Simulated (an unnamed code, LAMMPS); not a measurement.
**What do other settings change for amorphous Si (60 atoms)?**

Density of this cell: 2.24 g/cm³. The cell holds 60 atoms: 60 Si. Cell: a = 10.763 Å, b = 10.763 Å, c = 10.763 Å, α = 90.0°, β = 90.0°, γ = 90.0°. 60 atoms (60 Si) placed at random at 2.24 g/cm³, melted at 2500 K for 10 ps at fixed volume with the EDIP (Justo, Bazant, Kaxiras, Bulatov and Yip, Phys. Rev. B 58, 2539 (1998)). Quenched from 2500 K to 300 K at 5 K/ps and fixed volume, held 5 ps.

Geometry: as built.

Reference run: Kohn-Sham DFT, PBE, PAW (set soft_2), plane waves (unnamed code), cutoff 420 eV, Γ point, fermi-dirac smearing of 0.05 eV.

* r.m.s. force component: 0.5669 eV/Å
* pressure: 0.05401 GPa
* SCF cycles: 11
* time: 7.8 s on 4 threads of Arm Neoverse V2, shared host

In doubt: the hybrid run may have settled on a false gap or state (in some of the runs), so the values of those runs are not to be relied on; a hybrid run on one k-point (in some of the runs), which bears on gaps, levels and energies.

**Question.** The same geometry is run again with each of these changes. How far do the results move, and how long does each run take?
- functional HSE06
- support functions medium
- own harder PAW set (460 eV)
- support functions low

Each row is set against the plane-wave reference (Kohn-Sham DFT, PBE, PAW (set soft_2), plane waves; r.m.s. force component 0.567 eV/Å). Energies are set beside the reference only for runs with its functional, potentials and electron count. Times are for 4 threads of Arm Neoverse V2, shared host. The reference's time includes grids, which some other runs skip.

```csv
run,"Δ force, r.m.s. (meV/Å)",share of r.m.s. force (%),Δ energy (meV/atom),Δ pressure (GPa),cycles,time,host memory (GiB)
reference,-,-,-,-,11,7.8 s,0.99
functional HSE06,93.2,16.4,-,-1.65,29,99 s,2.2
support functions medium,0.188,0.0331,-0.251,0.0012,10,44 s,1.5
own harder PAW set (460 eV),1.12,0.198,-,0.0067,13,10 s,1.1
support functions low,0.205,0.0362,-0.251,0.0017,9,39 s,1.5
```

The change to own harder PAW set (460 eV) moves the forces by 1.1 meV/Å r.m.s. (0.20 %). Left aside, for changing more than the model or being in doubt: functional HSE06 (93 meV/Å). Among numerical settings the force difference runs from 0.19 meV/Å (support functions medium) to 0.20 meV/Å (support functions low). At 60 atoms the fastest of the runs at a preset level, support functions low, takes roughly 5.0 times the time of plane waves (whose run also made extra analyses, so the like-for-like ratio is larger), in 9 SCF cycles against 11. Differences between support functions and plane waves include what basis error the plane-wave run still has. 

[Logs are printed without paths, hosts, clocks, repeated set-up lines and the standing remarks that a program may print on its own settings, such as how far it seeks lower states.]

[Hosts, paths, dates, database ids (printed as entryN), source tags and the programs' standing remarks are cut or masked in the printed files.]
